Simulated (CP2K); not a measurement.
# Inner-shell spectrum of cyanocyclopropane

Wanted: line positions and strengths at the C K edge of cyanocyclopropane.

Calculated with CP2K 2026.2; linear-response TDDFT with core-valence separation, all-electron GAPW.

## (1) Starting point

Bond lengths: N1–C2 1.160 Å, C2–C3 1.436 Å, C3–C4 1.509 Å, C3–C5 1.509 Å, C4–C5 1.501 Å, C3–H6 1.085 Å, C4–H7 1.085 Å, C4–H8 1.084 Å, C5–H9 1.085 Å, C5–H10 1.084 Å. Angles: N1–C2–C3 180.0°, C2–C3–C4 119.3°, C2–C3–C5 119.3°, C2–C3–H6 114.6°, C4–C3–C5 59.7°, C4–C3–H6 116.6°, C5–C3–H6 116.6°, C3–C4–C5 60.2°, C3–C4–H7 118.9°, C3–C4–H8 117.8°, C5–C4–H7 117.9°, C5–C4–H8 118.0°, H7–C4–H8 113.9°, C3–C5–C4 60.2°.

## (2) Relaxing the start structure

The start structure is a rough guess, built from the bonding pattern.

run.inp reads:

```
&GLOBAL
  PROJECT mol
  RUN_TYPE GEO_OPT
  PRINT_LEVEL LOW
  PREFERRED_DIAG_LIBRARY SCALAPACK
&END GLOBAL
&MOTION
  &GEO_OPT
    OPTIMIZER BFGS
    MAX_ITER 60
    MAX_FORCE 6.0E-4
    MAX_DR 6.0E-3
    RMS_DR 3.0E-3
  &END GEO_OPT
&END MOTION
&FORCE_EVAL
  &DFT
    BASIS_SET_FILE_NAME BASIS_MOLOPT_UZH
    POTENTIAL_FILE_NAME POTENTIAL_UZH
    CHARGE 0
    &MGRID
      CUTOFF 320
      REL_CUTOFF 40
    &END MGRID
    &SCF
      EPS_SCF 1.0E-6
      MAX_SCF 60
    &END SCF
    &XC
      &XC_FUNCTIONAL PBE
      &END XC_FUNCTIONAL
    &END XC
  &END DFT
  &SUBSYS
    &CELL
      ABC 12 12 12
      PERIODIC XYZ
    &END CELL
    &TOPOLOGY
      &CENTER_COORDINATES
      &END CENTER_COORDINATES
    &END TOPOLOGY
    &COORD
      N     2.796800   -0.389600   -0.103500
      C     1.688600   -0.240300    0.204300
      C     0.316300   -0.055400    0.585200
      C    -0.774700   -0.644400   -0.275300
      C    -0.566600    0.842100   -0.247100
      H     0.141000   -0.051100    1.656200
      H    -0.499000   -1.177800   -1.179000
      H    -1.650700   -1.045600    0.222000
      H    -0.150400    1.312500   -1.131900
      H    -1.301400    1.449600    0.269200
    &END COORD
    &KIND N
      BASIS_SET TZV2P-MOLOPT-PBE-GTH-q5
      POTENTIAL GTH-PBE-q5
    &END KIND
    &KIND C
      BASIS_SET TZV2P-MOLOPT-PBE-GTH-q4
      POTENTIAL GTH-PBE-q4
    &END KIND
    &KIND H
      BASIS_SET TZV2P-MOLOPT-PBE-GTH-q1
      POTENTIAL GTH-PBE-q1
    &END KIND
  &END SUBSYS
&END FORCE_EVAL
```

On the command line:

```console
$ OMP_NUM_THREADS=2 cp2k.psmp -i run.inp -o run.out
```

Numbers of over 12 decimals in the logs are rounded to 6 here.

The program printed:

```text
 [... set-up and first SCF ...]
    15 DIIS/Diag.  0.84E-06    1.1     0.00000061       -35.6157101556 -4.11E-12
  *** SCF run converged in    15 steps ***
  Electronic density on regular grids:        -26.0000000000        0.0000000000
  Core density on regular grids:               25.9999999981       -0.0000000019
  Total charge density on r-space grids:       -0.0000000018
  Total charge density g-space grids:          -0.0000000018
  Overlap energy of the core charge distribution:               8.38227e-06
[...]
Total charge density on r-space grids:       -0.0000000018
  Total charge density g-space grids:          -0.0000000018
  Overlap energy of the core charge distribution:               7.30728e-06
  Self energy of the core charge distribution:                -85.205894
  Core Hamiltonian energy:                                     26.299079
  Hartree energy:                                              34.491656
  Exchange-correlation energy:                                -11.201467
  Total energy:                                               -35.616618
 ENERGY| Total FORCE_EVAL ( QS ) energy [hartree]            -35.616618
```

Wall time 3.8 min (2 threads of Arm Neoverse V1, shared host); peak memory 0.99 GiB; 6.5 min of CPU time.

The optimisation converged. Bond lengths (Å): N1–C2 1.166, C2–C3 1.436, C3–C4 1.525, C3–C5 1.525, C4–C5 1.500, C–H 1.088 to 1.090.

## (3) C K edge, PBEh(45%), aug-cc-pVDZ

One atom of each bonding pattern is excited: C2 (bonded to C and N), C3 (bonded to 3 C and H) and C4 (bonded to 2 C and 2 H), counted 2 times.

run.inp reads:

```
&GLOBAL
  PROJECT mol
  RUN_TYPE ENERGY
  PRINT_LEVEL LOW
  PREFERRED_DIAG_LIBRARY SCALAPACK
&END GLOBAL
&FORCE_EVAL
  &DFT
    BASIS_SET_FILE_NAME EMSL_BASIS_SETS
    POTENTIAL_FILE_NAME POTENTIAL
    AUTO_BASIS RI_XAS MEDIUM
    CHARGE 0
    &MGRID
      CUTOFF 300
      REL_CUTOFF 50
      NGRIDS 5
    &END MGRID
    &QS
      METHOD GAPW
    &END QS
    &POISSON
      PERIODIC NONE
      PSOLVER WAVELET
    &END POISSON
    &SCF
      SCF_GUESS ATOMIC
      EPS_SCF 1.0E-07
      MAX_SCF 60
    &END SCF
    &XC
      &XC_FUNCTIONAL
        &HYB_GGA_XC_PBEH
          _BETA 0.45
        &END HYB_GGA_XC_PBEH
      &END XC_FUNCTIONAL
      &HF
        FRACTION 0.45
        &MEMORY
          MAX_MEMORY 4800
        &END MEMORY
      &END HF
    &END XC
    &XAS_TDP
      &DONOR_STATES
        DEFINE_EXCITED BY_INDEX
        ATOM_LIST 2 3 4
        STATE_TYPES 1s 1s 1s
        N_SEARCH 5
        LOCALIZE
      &END DONOR_STATES
      TAMM_DANCOFF T
      N_EXCITED 30
      GRID C 150 200
      &KERNEL
        RI_REGION 3
        &XC_FUNCTIONAL
          &HYB_GGA_XC_PBEH
            _BETA 0.45
          &END HYB_GGA_XC_PBEH
        &END XC_FUNCTIONAL
        &EXACT_EXCHANGE
          FRACTION 0.45
        &END EXACT_EXCHANGE
      &END KERNEL
    &END XAS_TDP
    &LOCALIZE
    &END LOCALIZE
  &END DFT
  &SUBSYS
    &CELL
      ABC 13 13 13
      PERIODIC NONE
    &END CELL
    &TOPOLOGY
      &CENTER_COORDINATES
      &END CENTER_COORDINATES
    &END TOPOLOGY
    &COORD
      N     2.800238   -0.358157   -0.079801
      C     1.682407   -0.224179    0.225107
      C     0.303968   -0.057055    0.589625
      C    -0.782090   -0.646895   -0.304581
      C    -0.589270    0.840074   -0.261222
      H     0.119580   -0.063001    1.663712
      H    -0.449968   -1.181236   -1.191917
      H    -1.643229   -1.078520    0.201700
      H    -0.126518    1.322420   -1.119398
      H    -1.315118    1.446550    0.276775
    &END COORD
    &KIND N
      BASIS_SET aug-cc-pVDZ
      POTENTIAL ALL
    &END KIND
    &KIND C
      BASIS_SET aug-cc-pVDZ
      POTENTIAL ALL
    &END KIND
    &KIND H
      BASIS_SET aug-cc-pVDZ
      POTENTIAL ALL
    &END KIND
  &END SUBSYS
&END FORCE_EVAL
```

The program printed:

```text
[banner, memory and clock lines left out]
 [... set-up lines ...]
 [... banner ...]
 TOTAL NUMBERS AND MAXIMUM NUMBERS
  Total number of            - Atomic kinds:                                   3
                             - Atoms:                                         10
                             - Shell sets:                                    65
                             - Shells:                                        70
                             - Primitive Cartesian functions:                120
                             - Cartesian basis functions:                    170
                             - Spherical basis functions:                    160
  Maximum angular momentum of the orbital basis functions:                     2
 SCF PARAMETERS         Density guess:                                    ATOMIC
                        max_scf:                                              60
                        max_scf_history:                                       0
                        max_diis:                                              4
                        eps_scf:                                        1.00E-07
                        eps_scf_history:                                0.00E+00
                        eps_diis:                                       1.00E-01
                        eps_eigval:                                     1.00E-05
                        level_shift [a.u.]:                             0.000000
                        Mixing method:                           DIRECT_P_MIXING
                        No outer SCF
 Extrapolation method: initial_guess
 Number of electrons:                                                         36
 Number of occupied orbitals:                                                 18
 Number of molecular orbitals:                                                18
 Number of orbital functions:                                                160
 Number of independent orbital functions:                                    160
 SCF WAVEFUNCTION OPTIMIZATION
  Step     Update method      Time    Convergence         Total energy    Change
     1 P_Mix/Diag. 0.40E+00   10.5     1.17448861      -211.2860313167 -2.11E+02
     2 P_Mix/Diag. 0.40E+00    2.7     0.80289074      -210.5528125027  7.33E-01
     3 P_Mix/Diag. 0.40E+00    2.7     0.40554961      -210.2318969015  3.21E-01
     4 P_Mix/Diag. 0.40E+00    2.7     0.23816860      -210.0843640731  1.48E-01
     5 P_Mix/Diag. 0.40E+00    2.7     0.13242215      -210.0125314739  7.18E-02
     6 P_Mix/Diag. 0.40E+00    2.7     0.07520105      -209.9756103165  3.69E-02
     7 DIIS/Diag.  0.43E-02    2.7     0.04782909      -209.9557507958  1.99E-02
     8 DIIS/Diag.  0.89E-03    2.8     0.00085902      -209.9293868485  2.64E-02
     9 DIIS/Diag.  0.39E-03    2.8     0.00034841      -209.9293878385 -9.90E-07
    10 DIIS/Diag.  0.40E-03    2.7     0.00026447      -209.9293879304 -9.20E-08
    11 DIIS/Diag.  0.19E-03    2.7     0.00006251      -209.9293879829 -5.25E-08
    12 DIIS/Diag.  0.55E-04    2.7     0.00003643      -209.9293879928 -9.88E-09
    13 DIIS/Diag.  0.14E-04    2.7     0.00000479      -209.9293879937 -9.10E-10
    14 DIIS/Diag.  0.32E-05    2.7     0.00000227      -209.9293879937 -5.62E-11
    15 DIIS/Diag.  0.19E-05    2.7     0.00000111      -209.9293879938 -1.16E-11
    16 DIIS/Diag.  0.73E-06    2.7     0.00000024      -209.9293879938 -1.51E-12
    17 DIIS/Diag.  0.36E-06    2.7     0.00000032      -209.9293879938 -1.99E-13
    18 DIIS/Diag.  0.53E-06    2.7     0.00000018      -209.9293879938  1.71E-13
    19 DIIS/Diag.  0.56E-07    2.7     0.00000001      -209.9293879938 -5.12E-13
  *** SCF run converged in    19 steps ***
  Electronic density on regular grids:        -26.6633955765        9.3366044235
  Core density on regular grids:               36.0000000000       -0.0000000000
  Hard and soft densities (Lebedev):         -187.8057970642     -178.4691923327
  Total Rho_soft + Rho1_hard - Rho1_soft      -36.0000003081
  Total charge density (r-space):              -0.0000003081
  Total Rho_soft + Rho0_soft (g-space):        -0.0000003608
  Overlap energy of the core charge distribution:               2.71934e-05
  Self energy of the core charge distribution:               -171.302933
  Core Hamiltonian energy:                                    -34.519878
  Hartree energy:                                              67.089778
  Exchange-correlation energy:                                 -6.867380
  Hartree-Fock Exchange energy:                               -13.070027
  GAPW| Exc from hard and soft atomic rho1:                   -10.231496
  GAPW| local Eh = 1 center integrals:                        -41.027478
  Total energy:                                              -209.929388
  !===========================================================================!
  !                              XAS TDP                                      !
  !    Starting TDDFPT driven X-rays absorption spectroscopy calculations     !
  !===========================================================================!
  # Create and initialize the XAS_TDP environment
 LOCALIZE| The spread relative to a set of orbitals is computed
 LOCALIZE| Orbitals to be localized: Those with index between          1 and        5
 LOCALIZE| Spread defined by the Berry phase operator
 LOCALIZE| Optimal unitary transformation generated by Jacobi algorithm
  XAS_TDP| Reference calculation: Restricted Closed-Shell Kohn-Sham
  XAS_TDP| Tamm-Dancoff Approximation (TDA): On
  XAS_TDP| Transition Dipole Representation: VELOCITY
  XAS_TDP| EPS_PGF_XAS: 1.0E-05 (= EPS_PGF_ORB)
  XAS_TDP| EPS_FILTER: 1.0E-10
  XAS_TDP| Radial Grid(s) Info: Kind,  na,  nr
                                   C, 150, 200
  XAS_TDP| RI Region's Radius:  3.00 Ang
  XAS_TDP| XC Kernel Functional(s) used for the kernel:
 [... set-up lines ...]
  XAS_TDP| Exact Exchange Kernel: Yes
  EXACT_EXCHANGE| Scale: 0.450
  EXACT_EXCHANGE| Potential : Coulomb
  EXACT_EXCHANGE| EPS_SCREENING: 1.0E-08
  XAS_TDP| Overlap matrix occupation:  1.00
  # Localizing core orbitals for better identification
    Spread Functional     sum_in -w_i ln(|z_in|^2)    sum_in w_i(1-|z_in|^2)
                          sum_in w_i(1-|z_in|^2)/n
    Initial Spread (Berry) :                 4.5193156138        4.2623410375
                                             0.8524682075
    Localization by iterative Jacobi rotation
    Localization  for spin   1 converged in      2 iterations
    Spread Functional     sum_in -w_i ln(|z_in|^2)    sum_in w_i(1-|z_in|^2)
                          sum_in w_i(1-|z_in|^2)/n
    Total Spread (Berry) :                   0.4646590156        0.4641819107
                                             0.0928363821
  # Diagonalize localized MOs wrt the KS matrix in the subspace of each excited
    atom for better donor state identification.
  # Assign the relevant subset of the    5  lowest energy MOs to excited atoms
                    Associated    Associated        Distance to   MO spread (Ang^2)
  Spin  MO index    atom index     atom kind    MO center (Ang)   -w_i ln(|z_ij|^2)
     1         2             3             C          7.063E-05           2.757E-02
     1         3             2             C          2.792E-05           2.759E-02
     1         4             4             C          9.315E-05           2.756E-02
  # Integrating the xc kernel on the atomic grids ...
      Excited atom, natoms in RI_REGION:
                 2                    8
                 3                   10
                 4                    9
  # Computing the RI 3-center Coulomb integrals ...
  # Computing the RI 3-center Exchange integrals for batch    1(/   2) of 2 atoms of kind: C
  # Start of calculations for donor state of type 1s for atom   3 of kind C
    The following localized MO(s) have been associated with the donor state(s)
    based on the overlap with the components of a minimal STO basis:
                                             Spin   MO index     overlap(sum)
                                                1          2          0.99025
    The next best overlap for spin 1 is 0.00000 for MO with index    1
    Mulliken population analysis retricted to the associated MO(s) yields:
                                                  Spin  MO index     charge
                                                     1         2      0.990
    Calculations done:
    First singlet XAS excitation energy (eV):                284.860590
  # Start of calculations for donor state of type 1s for atom   4 of kind C
    The following localized MO(s) have been associated with the donor state(s)
    based on the overlap with the components of a minimal STO basis:
                                             Spin   MO index     overlap(sum)
                                                1          4          0.99183
    The next best overlap for spin 1 is 0.00000 for MO with index    1
    Mulliken population analysis retricted to the associated MO(s) yields:
                                                  Spin  MO index     charge
                                                     1         4      0.992
    Calculations done:
    First singlet XAS excitation energy (eV):                284.287565
  # Computing the RI 3-center Exchange integrals for batch    2(/   2) of 1 atoms of kind: C
  # Start of calculations for donor state of type 1s for atom   2 of kind C
    The following localized MO(s) have been associated with the donor state(s)
    based on the overlap with the components of a minimal STO basis:
                                             Spin   MO index     overlap(sum)
                                                1          3          0.99696
    The next best overlap for spin 1 is 0.00000 for MO with index    1
    Mulliken population analysis retricted to the associated MO(s) yields:
                                                  Spin  MO index     charge
                                                     1         3      0.997
    Calculations done:
    First singlet XAS excitation energy (eV):                282.449848
  !===========================================================================!
  !     End of TDDFPT driven X-rays absorption spectroscopy calculations      !
  !===========================================================================!
 ENERGY| Total FORCE_EVAL ( QS ) energy [hartree]           -209.929388
```

Run time: 74 s. Hardware: 2 threads; peak memory 1.6 GiB.

160 basis functions. The leading line of an atom is its first one with 35 % of the strongest within 2.5 eV of its lowest line over the strength cut. The first lines with a strength over 0.0015, states within 0.01 eV together:

```tsv
atom	energy (eV)	states	strength, one atom
C2 (bonded to C and N)	282.45	1	0.0536
	282.62	1	0.0547
	286.18	2	0.0039
	287.07	1	0.0041
	287.95	1	0.0045
	288.00	1	0.0039
	289.18	1	0.0015
C3 (bonded to 3 C and H)	284.86	1	0.0103
	284.98	1	0.0138
	286.05	1	0.0118
	286.42	1	0.0064
	287.36	1	0.0232
	287.40	1	0.0049
	287.73	1	0.0053
C4 (bonded to 2 C and 2 H), 2 alike	284.29	1	0.0339
	284.52	1	0.0122
	284.96	1	0.0155
	285.64	1	0.0039
	286.12	1	0.0035
	286.69	1	0.0076
	286.87	1	0.0036
```

On this uncorrected scale the thresholds (GW2X ionisation energy less its shift, from the run below) lie at C2 287.1, C3 287.6 and C4 286.9 eV; lines above them are discretised continuum.

Broadened with Gaussians of full width 0.5 eV, alike atoms added (oscillator strength per eV; rows of zeros left out):

```tsv
E (eV)	sum	C2	C3	C4
282.00	0.012	0.012	0.000	0.000
282.25	0.087	0.087	0.000	0.000
282.50	0.185	0.185	0.000	0.000
282.75	0.123	0.123	0.000	0.000
283.00	0.025	0.025	0.000	0.000
283.25	0.001	0.001	0.000	0.000
283.75	0.005	0.000	0.000	0.005
284.00	0.053	0.000	0.000	0.053
284.25	0.146	0.000	0.000	0.145
284.50	0.135	0.000	0.007	0.128
284.75	0.105	0.000	0.032	0.074
285.00	0.104	0.001	0.041	0.062
285.25	0.045	0.002	0.015	0.028
285.50	0.023	0.001	0.003	0.018
285.75	0.030	0.002	0.011	0.018
286.00	0.046	0.006	0.025	0.015
286.25	0.046	0.007	0.023	0.015
286.50	0.044	0.003	0.015	0.026
286.75	0.059	0.003	0.005	0.051
287.00	0.077	0.007	0.012	0.057
287.25	0.103	0.007	0.046	0.050
287.50	0.097	0.005	0.052	0.040
287.75	0.080	0.011	0.036	0.033
288.00	0.085	0.017	0.032	0.037
288.25	0.061	0.008	0.022	0.031
288.50	0.045	0.002	0.022	0.021
288.75	0.037	0.003	0.016	0.018
289.00	0.046	0.006	0.011	0.028
289.25	0.077	0.006	0.017	0.055
289.50	0.074	0.005	0.015	0.053
289.75	0.054	0.007	0.019	0.027
290.00	0.070	0.008	0.043	0.018
290.25	0.081	0.007	0.050	0.024
290.50	0.058	0.005	0.021	0.033
290.75	0.040	0.005	0.016	0.018
291.00	0.053	0.007	0.037	0.009
291.25	0.038	0.007	0.025	0.007
291.50	0.015	0.004	0.007	0.004
291.75	0.020	0.003	0.013	0.004
292.00	0.027	0.002	0.018	0.007
```

[end of part 1 of 2]

[Banner, clock and machine lines of the logs are left out without a mark of their own.]

[Logs are printed without paths, hosts, clocks, repeated set-up lines and the standing remarks that a program may print on its own settings, such as how far it seeks lower states.]

[Hosts, paths, dates, database ids (printed as entryN), source tags and the programs' standing remarks are cut or masked in the printed files.]
